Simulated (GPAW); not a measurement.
Entries from a set of simulations; values are calculated unless marked as measured.

### diamond-type (Si)₁₋ₓ(Ge)ₓ at x = 0.25: the Si K absorption edge

The cell holds 16 atoms: 12 Si and 4 Ge. Cell: a = 7.761 Å, b = 7.761 Å, c = 7.761 Å, α = 60.0°, β = 60.0°, γ = 60.0°. 16-atom diamond-type cell, 4 of 16 Si sites taken by Ge at random, lattice constants typed for the ends and interpolated (Vegard), atoms relaxed.

```
method                                          : X-ray absorption from dipole matrix elements to empty bands, plane-wave PAW LDA (and 2 further levels or steps)
program                                         : GPAW 26.7.0
settings of one run                             : absorber element Si, edge K, core hole XCH, cutoff 400 eV, 3×3×3 k-mesh, smearing width 0.04 eV, charge keyword -1 e, hole distance 7.761 Å, k mesh spectrum 4×4×4, empty bands 169, core width tabulated 0.48 eV
cost                                            : 6 runs, 11 min in all on 4 MPI ranks of Arm Neoverse V2, shared host (the runs of this entry)
absorber and edge                               : Si K, atom 1 of the ground-state input (counted from 1)
surroundings                                    : 1 Si at 2.35 Å, 1 Si at 2.36 Å, 1 Si at 2.37 Å and 1 Ge at 2.39 Å (tetrahedral)
highest intensity below 16 eV                   : 3.7 eV above the zero, height 1.82
photon energy of the zero, with the added terms : 1828.8 eV (raw 1843.6 eV; LDA puts this hole about 8 eV below PBE, itself good to a few eV)
```

The Si K edge of atom 1, with 1 Si at 2.35 Å, 1 Si at 2.36 Å, 1 Si at 2.37 Å and 1 Ge at 2.39 Å (tetrahedral), has its highest intensity of the first 16 eV at 3.7 eV above the zero, near 1832 eV in photon energy (LDA puts this hole about 8 eV below PBE, itself good to a few eV), 1.8 times the mean level of the first 20 eV (Gaussian full width 0.9 eV up to 4 eV, rising linearly to 3.5 eV at 25 eV). The mesh is coarse (0.25 Å⁻¹ between points), so small maxima may be mesh ripples.

[Logs are printed without paths, hosts, clocks, repeated set-up lines and the standing remarks that a program may print on its own settings, such as how far it seeks lower states.]

[Hosts, paths, dates, database ids (printed as entryN), source tags and the programs' standing remarks are cut or masked in the printed files.]

[Lists of maxima count a maximum above −3 eV only where it reaches 4 % of the highest in the window and stands out from its surroundings by 2 % of it (1.5 % where it reaches 55 %); shoulders and weaker maxima are passed over, and of the rest the first, up to two pre-edge ones and the few strongest are named.]
